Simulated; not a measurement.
# Na3P (model cell, started as anti-ReO3 type): vibrational entropy S against temperature, fitted and tested on a withheld row

System: Na3P (model cell, started as anti-ReO3 type), 1 P and 3 Na in the cell, space group Pm-3m. Cell as run: a = 5.462, b = 5.462, c = 5.462 Å, angles 90.0, 90.0, 90.0°, 4 atoms. From the study “Na3P (model cell, started as anti-ReO3 type): from the cell to its phonons”.

Method: DFT PBEsol, scalar-relativistic, plane waves, PAW; PAW set soft_1. Settings shared by all rows: cutoff 420 eV, 10×10×10 k-mesh, 2×2×2 q-mesh, fixed occupations, PAW set soft 1. Without the field, the optical modes at Γ span 72 to 297 cm⁻¹. With the macroscopic field of the longitudinal modes the top of the zone-centre spectrum lies at 313 cm⁻¹, against 297 cm⁻¹ without it. The starting cell was built on a prototype and not taken from a measurement, so the phase need not exist.

Harmonic thermodynamic functions per atom, from the density of states. Interpolated from a 2×2×2 q mesh.

The table, with one value held back:

| temperature (K) | vibrational entropy S (J/mol-atom/K) |
| --- | --- |
| 0 | 0.00 |
| 50 | 7.53 |
| 100 | 17.34 |
| 200 | 31.34 |
| 300 | 40.70 |
| 400 | ? |
| 500 | 53.03 |
| 600 | 57.50 |
| 700 | 61.30 |
| 800 | 64.60 |
| 900 | 67.52 |
| 1000 | 70.13 |

Q: Choose a law, fit it, and give the withheld vibrational entropy S (temperature = 400 K).

**Law.** At high temperature the harmonic entropy is S = 3R [ln(T/θ₀) + 1] + b/T², with kθ₀ the geometric mean of ħω, so S − 3R ln T is a straight line in 1/T² (3R = 24.943 J/(mol K), T in K). Only rows from 300 K up are used. In symbols, S − 3R ln T = c0 + c1 (10⁴/T²), with vibrational entropy S in J/mol-atom/K.

**Fit.** Least squares on 7 rows: the means are 0.0338953 for 10⁴/T² and -102.027 for S − 3R ln T; the sums about the means are Sxx = 0.00758787 and Sxy = 0.0449492. So c1 = Sxy/Sxx = 5.9238 and c0 = -102.027 − c1 × 0.0338953 = -102.228.

```
temperature (K)    10⁴/T²  S − 3R ln T  computed     fit  computed − fit
            300   0.11111    -101.5717     40.70  40.702          -0.002
            500      0.04    -101.9835     53.03  53.022           0.008
            600  0.027778    -102.0612     57.50  57.498           0.002
            700  0.020408    -102.1062     61.30  61.299           0.001
            800  0.015625    -102.1369     64.60  64.602          -0.002
            900  0.012346    -102.1549     67.52  67.520           0.000
           1000      0.01    -102.1729     70.13  70.134          -0.004
```

The intercept is 3R (1 − ln θ₀), so θ₀ = exp(1 − c0/3R) = 164 K, or 114 cm⁻¹.

**Prediction.** At temperature = 400 K, 10⁴/T² = 0.0625, the fit gives S − 3R ln T = -101.8578, so the law predicts 47.590 J/mol-atom/K. The computed value is 47.59 J/mol-atom/K, within one unit of its last digit of the prediction. The row lies between fitted rows, so this is an interpolation.

Measured cost: 3.3 min on 4 threads of Arm Neoverse V2, shared host (DFPT phonons, PBEsol, Na3P, 4 atoms, k-mesh 10×10×10, cutoff 420 eV, q-mesh 2×2×2).

[Logs are printed without paths, hosts, clocks, repeated set-up lines and the standing remarks that a program may print on its own settings, such as how far it seeks lower states.]

[Hosts, paths, dates, database ids (printed as entryN), source tags and the programs' standing remarks are cut or masked in the printed files.]
